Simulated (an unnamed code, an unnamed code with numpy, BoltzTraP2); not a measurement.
## Ba2TeSe (invented, CuAu-ordered zincblende type): polar coupling, polarons and model mobilities

Wanted: Fröhlich constants, polaron energies and a first estimate of mobilities in Ba2TeSe (invented, CuAu-ordered zincblende type). The cell was relaxed beforehand at this level; its volume lies 9.7 % under that of the starting entry.

Calculated with the unnamed code; DFT PBE, scalar-relativistic, plane waves, PAW.

**1. Set-up**

It takes space group P-4m2 (No. 115, tetragonal). The conventional cell has a = 5.343 Å, b = 5.343 Å, c = 7.588 Å, α = 90.00°, β = 90.00°, γ = 90.00°. Se has 4 Ba at 3.19 Å nearest. Nearest to Te lie 4 Ba at 3.37 Å. Ba has 2 Se at 3.19 Å and 2 Te at 3.37 Å nearest. Farther neighbours and most contacts between anions are not listed.

**2. Tighter thresholds**

The runs that follow take small differences, which need a base closer to rest than an ordinary relaxation gives.

Input file input.yaml:

```yaml
crystal:
  lattice:
    - [5.3425293588, 0.0, 0.0]
    - [0.0, 5.3425293588, 0.0]
    - [0.0, 0.0, 7.5877227039]
  atoms:
    - { symbol: Se, position: [0.0, 0.0, 0.0] }
    - { symbol: Te, position: [0.5, 0.5, 0.5] }
    - { symbol: Ba, position: [0.0, 0.5, 0.2295779176] }
    - { symbol: Ba, position: [0.5, 0.0, 0.7704220824] }
kpoints:
  mp_grid: { grid: [6, 6, 4] }
hamiltonian:
  xc: pbe
scf:
  occupations: { method: fixed }
output:
  forces: true
  stress: true
  eigenvalues: true
  write_density: true
  write_potential: true
  elf: true
  volumetric_format: npy
relax:
  adjacent_minimum: "off"
  f_tol: 0.001
  max_steps: 60
  cell: { stress_tol: 0.01 }
```

The run is started by

```
> dft run input.yaml --threads 2 --pin off --max-ram 5120MiB --backend cpu --events-out ev --progress --plain --runs-dir out
```

Numbers of over 12 decimals in the logs are rounded to 6 here.

The program printed:

```text
Engine: dft, x86_64-unknown-linux-gnu
Pseudopotentials: kind: paw
Pseudopotential: Se, paw, valence charge 16, recommended cutoff 420 eV (normal), Se.paw
Pseudopotential: Te, paw, valence charge 16, recommended cutoff 420 eV (normal), Te.paw
Pseudopotential: Ba, paw, valence charge 10, recommended cutoff 420 eV (normal), Ba.paw
Functional definition: PBE
  parameter kappa = 0.804
[...]
F+E_penalty+E_count = -24354.85903762 eV   max|allowed force component| = 2.645e-4 eV/Å   (the final SCF, on the basis selected at the relaxed cell)
  cell:  # Å, volume = 216.5975 Å³
    - [5.352294, 0.0, 0]
    - [0.0, 5.352294, 0.0]
    - [0, 0.0, 7.560899]
  atoms:
    - { symbol: Se, position: [0, 0.0, 0] }
    - { symbol: Te, position: [0.5, 0.5, 0.5] }
    - { symbol: Ba, position: [0, 0.5, 0.229503] }
    - { symbol: Ba, position: [0.5, 0.0, 0.770497] }
[key lines of the parts left out:]
SCF converged after 6 iterations
Free energy (F): -24354.859038 eV
Fermi energy:    3.282539 eV
P = ⅓ Tr σ = -0.0016 GPa (-0.016 kbar)
```

Run time: 40 s. Hardware: 2 threads of Intel Xeon Platinum 8488C (Sapphire Rapids), shared host; peak memory 0.61 GiB; 79 s of CPU time.

The steps of the relaxation:

| step | energy less that of the first step (eV) | largest force component (eV/Å) | pressure (GPa) | volume (Å³) |
| --- | --- | --- | --- | --- |
| 1 | 0.0000 | 0.0029 | 0.00 | 216.57 |
| 2 | 0.0000 | 0.0019 | 0.00 | 216.58 |
| 3 | 0.0000 | 0.0020 | 0.00 | 216.59 |
| 4 | 0.0000 | 0.0003 | 0.00 | 216.60 |
| 5* | 0.0000 | 0.0003 | 0.00 | 216.60 |

Relaxation steps marked * repeat the geometry before them on a plane-wave basis chosen anew for their cell, so energy and pressure can jump there.

Forces are held to the 8 operations that the run works with; a distortion that breaks them can't arise in this run.

| conventional cell, symmetrised | before | after | change |
| --- | --- | --- | --- |
| a (Å) | 5.343 | 5.352 | +0.2 % |
| b (Å) | 5.343 | 5.352 | +0.2 % |
| c (Å) | 7.588 | 7.561 | -0.4 % |
| volume (Å³/atom) | 54.14 | 54.15 | +0.0 % |

Final coordinates:

```cif
data_structure
_symmetry_space_group_name_H-M 'P 1'
_symmetry_Int_Tables_number 1
_cell_length_a 5.3523
_cell_length_b 5.3523
_cell_length_c 7.5609
_cell_angle_alpha 90.000
_cell_angle_beta 90.000
_cell_angle_gamma 90.000
_cell_volume 216.60
loop_
_atom_site_label
_atom_site_type_symbol
_atom_site_fract_x
_atom_site_fract_y
_atom_site_fract_z
_atom_site_occupancy
Se1 Se 0.00000 0.00000 0.00000 1
Te2 Te 0.50000 0.50000 0.50000 1
Ba3 Ba 0.00000 0.50000 0.22950 1
Ba4 Ba 0.50000 0.00000 0.77050 1
```

This step gave:

- free energy: -24354.8590 eV
- pressure: -0.001641 GPa
- energy per atom: -6088.7148 eV
- volume per atom: 54.15 Å³
- VBM k: 0, 0, 0
- CBM k: 0, 0, 0
- gap on the ground-state mesh: 2.369 eV
- direct gap on the ground-state mesh: 2.369 eV

**3. Curvature at the band edges**

The curvature is taken from levels at small steps around each extremum, in 13 directions and at two step lengths.

Input file input.yaml:

```yaml
crystal:
  lattice:
    - [5.3522940511, 0.0, 0.0]
    - [0.0, 5.3522940511, 0.0]
    - [0.0, 0.0, 7.5608990633]
  atoms:
    - { symbol: Se, position: [0.0, 0.0, 0.0] }
    - { symbol: Te, position: [0.5, 0.5, 0.5] }
    - { symbol: Ba, position: [0.0, 0.5, 0.2295027462] }
    - { symbol: Ba, position: [0.5, 0.0, 0.7704972538] }
kpoints:
  mp_grid: { grid: [6, 6, 4] }
hamiltonian:
  xc: pbe
scf:
  occupations: { method: gaussian, width: 0.01 }
  n_extra_bands: 10
output:
  eigenvalues: true
  eigenstates:
    kpoints:
      - [0.0, 0.0, 0.0]
      - [0.006814752, 0.0, 0.0]
      - [0.0, 0.006814752, 0.0]
      - [0.0, 0.0, 0.009626836]
      - [0.004818758, 0.004818758, 0.0]
      - [0.004818758, -0.004818758, 0.0]
      - [0.004818758, 0.0, 0.006807201]
      - [0.004818758, 0.0, -0.006807201]
      [... 204 more points cut here ...]
checkpoint:
  read: start.run
  write: ck
  compress: false
  write_wavefunctions: false
  write_every: 100000
```

The program printed:

```text
Warning: checkpoint.read: basis.xc_grid differs: saved 2, current 1 (points along each axis for each point of the dense box; where the key is left out runs that use forces, runs that use the stress, dielectric runs by a finite field, finite-displacement phonons, runs of phonons.displacement_patterns under a GGA or a meta-GGA, phonons by method: dfpt, dielectric runs by the response, runs on support functions, runs on [...]
[...]
--- Band table (eV; the first three rows and the last of 30) ---
  k-point 0: bands = [... 22 lower, 2.6450, 2.7176, 3.2826, 3.2826, 5.6519, 6.3384, 7.3134, 7.6112, ... 6 higher]
  k-point 1: bands = [... 22 lower, 2.6878, 2.6878, 3.2152, 3.2152, 6.0565, 6.4123, 7.3614, 7.6841, ... 6 higher]
  k-point 2: bands = [... 22 lower, 2.7435, 2.7435, 3.1355, 3.1355, 6.4885, 6.7469, 7.3035, 7.3766, ... 6 higher]
  k-point 29: bands = [... 22 lower, 2.8270, 2.8270, 3.1768, 3.2345, 6.1627, 6.3978, 7.0954, 7.0954, ... 6 higher]
[key lines of the parts left out:]
SCF converged after 3 iterations
Free energy (F): -24354.859104 eV
Fermi energy:    4.467238 eV
```

It took 59 s on 2 threads; peak memory 1.1 GiB; 1.9 min of CPU time.

Numbers from this step:

```
free energy                     : -24354.8591 eV
gap                             : 2.369 eV
least direct gap at the extrema : 2.369 eV
```

Principal masses from central differences at 0.008 and 0.03 1/Å; none where several bands meet, where no mass tensor could be fitted or where the gap at the point is too small for a parabola. Band extrema:

| band | point | k1 | k2 | k3 | valleys in the zone | degeneracy | E - E_VBM (eV) | direct gap there (eV) | m1 (m_e) | m2 (m_e) | m3 (m_e) | DOS mass of one valley (m_e) | conductivity mass (m_e) | non-parabolicity (1/eV) |
| --- | --- | --- | --- | --- | --- | --- | --- | --- | --- | --- | --- | --- | --- | --- |
| conduction | Γ | 0 | 0 | 0 | 1 | 1 | 2.369 | 2.369 | 0.354 | 0.411 | 0.411 | 0.391 | 0.39 | - |
| conduction | A | -0.5 | -0.5 | -0.5 | 1 | 1 | 2.88 | 2.928 | 1.1 | 1.1 | 12.7 | 2.49 | 1.58 | - |
| valence | Γ | 0 | 0 | 0 | 1 | 2 | 0 | 2.369 | - | - | - | - | - | - |
| valence | A | -0.5 | -0.5 | -0.5 | 1 | 1 | -0.0481 | 2.928 | 1.48 | 1.48 | 18.3 | 3.43 | 2.14 | - |

The refined gap is 2.369 eV, within a few meV of the value on the ground-state mesh. Spin–orbit coupling is left out, and with these heavy atoms it can move the edges and change the masses.

**4. Deformation potentials**

Levels of different cells share no zero. Differences between bands need none; single edges are taken against the potential at the nuclei and a deep semicore band.

This step: DFT PBE, scalar-relativistic, plane waves, PAW (unnamed code with numpy post-processing).

Numbers from this step:

| Item | Value |
| --- | --- |
| modulus for uniform scaling (Voigt) | 20.9 GPa |
| conduction volume potential | -1.41 eV, from the deepest semicore band |
| valence volume potential | -0.323 eV, from the deepest semicore band |
| longitudinal constants | 26.4, 26.4, 22 GPa, along x, y and z of the run's Cartesian frame, ions relaxed |
| effective acoustic potentials | 1.39, 1.19 eV, electrons and holes, as the scattering model takes them: the volume part, with a shear part where a uniaxial potential or b and d were obtained; below cubic symmetry the r.m.s. over the strain directions that were run, each counted once |
| bulk modulus | 20.9 GPa |
| volume deformation potential of the gap | -1.087 eV, dE_gap/dlnV |
| pressure coefficient of the gap | 58.1 meV/GPa |

Central differences at +-0.005; hydro per unit volume strain; mean over a degenerate set; potential at the nuclei: smooth potential under a Gaussian of 0.2 Å, mean over atoms; neither reference gives absolute potentials. Deformation, by row:

| strain | band | point | kx (Å⁻¹) | ky (Å⁻¹) | kz (Å⁻¹) | dE/d(strain), from the electrostatic potential at the nuclei (eV) | the same from the deepest semicore band (eV) | lowest branch less the mean (eV) | highest branch less the mean (eV) |
| --- | --- | --- | --- | --- | --- | --- | --- | --- | --- |
| hydro | conduction | Γ | 0 | 0 | 0 | 0.44 | -1.41 | - | - |
| hydro | conduction | A | -0.587 | -0.587 | -0.416 | 1.573 | -0.276 | - | - |
| hydro | valence | Γ | 0 | 0 | 0 | 1.527 | -0.323 | 0 | 0 |
| xx | conduction | Γ | 0 | 0 | 0 | 0.623 | -1.39 | - | - |
| xx | conduction | A | -0.587 | -0.587 | -0.416 | 1.382 | -0.631 | - | - |
| xx | valence | Γ | 0 | 0 | 0 | 1.029 | -0.984 | -1.032 | 1.032 |
| zz | conduction | Γ | 0 | 0 | 0 | 0.158 | -1.392 | - | - |
| zz | conduction | A | -0.587 | -0.587 | -0.416 | 2.027 | 0.476 | - | - |
| zz | valence | Γ | 0 | 0 | 0 | 2.456 | 0.906 | 0 | 0 |

One per cent more volume, by uniform scaling, moves the gap of 2.37 eV by -11 meV.

**5. Zone-centre phonons and dielectric response**

The response to fields and displacements at Γ gives ε∞, the Born charges and the optical modes.

This step: DFT PBE, scalar-relativistic, plane waves, PAW (unnamed code).

input.yaml, the sections that differ from step 3:

```yaml
scf:
  occupations: { method: fixed }
output:
  eigenvalues: true
phonons:
  method: dfpt
  dielectric: true
  rigid_motions: translations
# crystal, kpoints, hamiltonian: as in step 3
# checkpoint: removed
```

The program printed:

```text
[...]
Crystal: 4 atoms, lattice volume = 216.597 Å³
Basis set: ecut = 420 eV, 4185 PW (Γ), exchange–correlation on 72×72×108 points (8 copies of the dense FFT grid, shifted against one another)
Bands: 32, of which v1, the nominal top of the filled ones, is band 26 counted from 1 (25 counted from 0)
Symmetry: 8 space group operations
k-points: 76 of 144 (irreducible under 1 space group operation, time reversal used)
[...]
optical modes at Γ + LO–TO along q̂ = [1.0000, 0.0000, 0.0000]:
      ω (cm⁻¹)  modes    IR ((D/Å)²/amu)
[...]
optical modes at Γ + LO–TO along q̂ = [0.0000, 1.0000, 0.0000]:
      ω (cm⁻¹)  modes    IR ((D/Å)²/amu)
[...]
optical modes at Γ + LO–TO along q̂ = [0.0000, 0.0000, 1.0000]:
      ω (cm⁻¹)  modes    IR ((D/Å)²/amu)
[...]
104.74      2             1.4615
        107.10      1             0.0662
        119.66      2             5.7133
        150.31      1             3.5164
[key lines of the parts left out:]
SCF converged after 9 iterations
Free energy (F): -24354.859038 eV
Fermi energy:    3.282543 eV
```

Run time: 4.2 min. Hardware: 2 threads; peak memory 2.6 GiB.

Numbers from this step:

| Property | Result |
| --- | --- |
| free energy | -24354.8590 eV |
| point group | -42m |

ε∞:

```
3.91 0.00 0.00
0.00 3.91 0.00
0.00 0.00 3.94
```

ε₀ (ions relaxed, fixed cell):

```
6.58 0.00 0.00
0.00 6.58 0.00
0.00 0.00 6.60
```

Born charge (rows field, columns displacement) (e), principal values of the symmetric part by kind of site:

| atom | atoms with these values | low | middle | high | mean |
| --- | --- | --- | --- | --- | --- |
| Se1 | 1 | -2.20 | -2.20 | -2.08 | -2.16 |
| Te2 | 1 | -2.13 | -1.98 | -1.98 | -2.03 |
| Ba3 | 2 | 2.00 | 2.11 | 2.18 | 2.10 |

In full for Se1:

```
-2.20  0.00  0.00
 0.00 -2.20  0.00
 0.00  0.00 -2.08
```

No LO-TO term; unit eigenvectors of the mass-weighted matrix. Modes at Γ, with each element's share of the kinetic energy:

| mode | frequency (cm⁻¹) | symmetry | Se % | Te % | Ba % |
| --- | --- | --- | --- | --- | --- |
| 1 | 0.0 | - | 16 | 27 | 57 |
| 2 | 0.0 | - | 16 | 27 | 57 |
| 3 | 0.0 | - | 16 | 27 | 57 |
| 4 | 37.2 | E | 20 | 27 | 53 |
| 5 | 37.2 | E | 20 | 27 | 53 |
| 6 | 100.6 | A1 | 0 | 0 | 100 |
| 7 | 104.0 | - | 9 | 73 | 17 |
| 8 | 104.7 | - | 2 | 45 | 54 |
| 9 | 104.7 | - | 2 | 45 | 54 |
| 10 | 119.5 | - | 74 | 0 | 25 |
| 11 | 119.7 | - | 62 | 2 | 36 |
| 12 | 119.7 | - | 62 | 2 | 36 |

Displacements in mode 4 (37.2 cm⁻¹), the largest set to 1:
```
Se1  0.99  0.00  0.00
Te2 -0.91  0.00  0.00
Ba3 -0.73  0.00  0.00
Ba4  1.00  0.00  0.00
```

Displacements in mode 12 (119.7 cm⁻¹), the largest set to 1:
```
Se1  1.00  0.00  0.00
Te2  0.13  0.00  0.00
Ba3 -0.14  0.00  0.00
Ba4 -0.56  0.00  0.00
```

The ions raise the dielectric constant from 3.92 to 6.58, as means over the axes. At Γ itself the modes leave out the LO-TO term; with it the longitudinal polar modes lie above their transverse partners.

**6. Models fed with these numbers**

The masses and dielectric data now enter closed formulas: Feynman's polaron for polar coupling, and, with the potentials and the stiffness, relaxation times for acoustic, polar and impurity scattering.

This step: DFT PBE, scalar-relativistic, plane waves, PAW (unnamed code with numpy post-processing).

Parabolic valleys; elastic rates added, polar scattering with in-scattering (Rode's ladder). Electrons at 300 K, model:

| n = N_ionised (cm^-3) | mobility (cm²/Vs) | \|S\| (uV/K) | conductivity (S/cm) | power factor (uW/cm K²) |
| --- | --- | --- | --- | --- |
| 1.00e15 | 61.6 | 978 | 0.00987 | 0.00945 |
| 1.00e16 | 61 | 781 | 0.0977 | 0.0597 |
| 1.00e17 | 58.2 | 588 | 0.933 | 0.323 |
| 1.00e18 | 51.6 | 400 | 8.27 | 1.33 |
| 1.00e19 | 46.7 | 212 | 74.9 | 3.38 |
| 1.00e20 | 43.9 | 70 | 704 | 3.46 |

Isotropic Froehlich model, one effective LO mode; binding, v, w, mass and radius near 0 K, while the mobility takes v and w at 300 K. Polarons, by row:

| carrier | Froehlich alpha | alpha hw (meV) | Feynman binding energy (meV) | v | w | model mass v²/w² (band masses) | radius (Å) | Hellwarth mobility at 300 K (cm²/Vs) |
| --- | --- | --- | --- | --- | --- | --- | --- | --- |
| electron | 1.75 | 32.5 | 33.4 | 3.16 | 2.71 | 1.36 | 43.3 | 44.7 |
| hole | 5.64 | 104 | 116 | 4.41 | 1.91 | 5.32 | 6.53 | 0.619 |

300 K, model. Mobility, electron, mobility against carriers:

| carriers (cm^-3) | mobility, electron, mobility (cm²/Vs) |
| --- | --- |
| 1.0e15 | 61.6 |
| 1.0e16 | 61 |
| 1.0e17 | 58.2 |
| 1.0e18 | 51.6 |
| 1.0e19 | 46.7 |
| 1.0e20 | 43.9 |

Models at n = N_ionised = 1e16 cm^-3; no intervalley or optical deformation scattering. Table of electron mobility by temperature; values in cm²/Vs:

| temperature (K) | Hellwarth polaron | acoustic | polar optical | impurity | total |
| --- | --- | --- | --- | --- | --- |
| 100 | 129 | 42900 | 331 | 4660 | 265 |
| 150 | 76.5 | 23300 | 139 | 7340 | 128 |
| 200 | 59 | 15200 | 91.7 | 10300 | 87.9 |
| 300 | 44.7 | 8260 | 62.3 | 16700 | 61 |
| 400 | 38 | 5360 | 51.3 | 23700 | 50.4 |
| 500 | 34 | 3840 | 45.1 | 31400 | 44.3 |
| 700 | 28.9 | 2320 | 37.8 | 48000 | 36.9 |

Models at n = N_ionised = 1e16 cm^-3; no intervalley or optical deformation scattering. Table of hole mobility, Hellwarth polaron by temperature:

| temperature (K) | hole mobility, Hellwarth polaron (cm²/Vs) |
| --- | --- |
| 100 | 1.3 |
| 150 | 0.812 |
| 200 | 0.69 |
| 300 | 0.619 |
| 400 | 0.592 |
| 500 | 0.574 |
| 700 | 0.544 |

Formulas: α = (e²/4πε₀ħ)(1/ε∞ − 1/ε₀)√(m/2ħω) with the density-of-states mass of one valley; Feynman's variational v and w at temperature (Ōsaka), with Hellwarth's mobility on the conductivity mass; acoustic rate ∝ D² kT g(E)/C; Brooks–Herring impurities; elastic rates added at each energy, and the polar term solved with its in-scattering on Rode's ladder of energies E ± ħω; hydrogenic level 13.6 eV · m/ε₀² on the conductivity mass. The relaxation-time rows were computed again from the same inputs, since a first pass had left out the in-scattering and read low.

The models took:

| Property | Result |
| --- | --- |
| masses from | DFT PBE, scalar-relativistic, plane waves, PAW  |
| coupling from | DFT PBE, scalar-relativistic, plane waves, PAW  |
| ε∞ | 3.917  |
| ε static | 6.584  |
| LO energy | 18.51 meV, effective (Hellwarth-Biaggio B) |
| longitudinal modulus | 24.9 GPa |
| potential reference | deepest semicore band  |
| electron DOS mass | 0.391 m_e, one valley and band |
| electron conductivity mass | 0.39 m_e |
| electron valleys or bands | 1  |
| electron deformation potential | 1.39 eV (0.5 at least) |
| hole DOS mass | 4.04 m_e, one valley and band |
| hole conductivity mass | 3.94 m_e |
| hole valleys or bands | 2  |

**7. What came out**

```
electron polaron                           : α = 1.75, binding 33.4 meV, Hellwarth mobility (polar modes) 44.7 cm²/Vs at 300 K
hole polaron                               : α = 5.64, binding 116 meV, Hellwarth mobility (polar modes) 0.619 cm²/Vs at 300 K
electron mobility, model, 300 K, 1e17 cm⁻³ : 58.2 cm²/Vs
```

**Reading.** The relaxation-time mobilities include in-scattering, computed again from the inputs after a first pass without it. Both carriers couple with intermediate strength, and form large polarons of raised mass. No relaxation-time mobility is given for the hole: its polar coupling is too strong for a scattering picture. The continuum model cannot tell whether a carrier traps itself on a few atoms, as holes do in many halides and oxides. Two models stand side by side: the polaron model dresses the carrier and counts polar modes alone, while the relaxation-time model keeps the bare mass and adds acoustic and impurity scattering, so their mobilities need not agree. Hellwarth's formula also reads low where kT is well under the phonon energy, by about 3kT/2ħω. For electrons at 300 K and 1e16 cm⁻³ the polar optical scattering limits the model's mobility. The pressure coefficient in the table follows from the strain along each axis, since pressure strains this cell unevenly. These are closed-form models on parabolic, isotropic bands, good for trends. They leave out intervalley, optical deformation and piezoelectric scattering, so where polar coupling is weak the mobilities can be several times too high, for holes up to ten times. Semilocal functionals usually give gaps that are too small, and light masses that are too light along with them. Spin–orbit coupling is left out, which can shift and split bands of the heavier elements. The structure was built on a prototype and is not known to exist; its stability against other structures was not tested. Below cubic symmetry pressure strains the axes unequally, so the pressure coefficient is built from the potentials along the axes and differs from −a/B.

[Launcher and loader lines and one remark on files are left out of these logs.]

[Logs are printed without paths, hosts, clocks, repeated set-up lines and the standing remarks that a program may print on its own settings, such as how far it seeks lower states.]

[Hosts, paths, dates, database ids (printed as entryN), source tags and the programs' standing remarks are cut or masked in the printed files.]
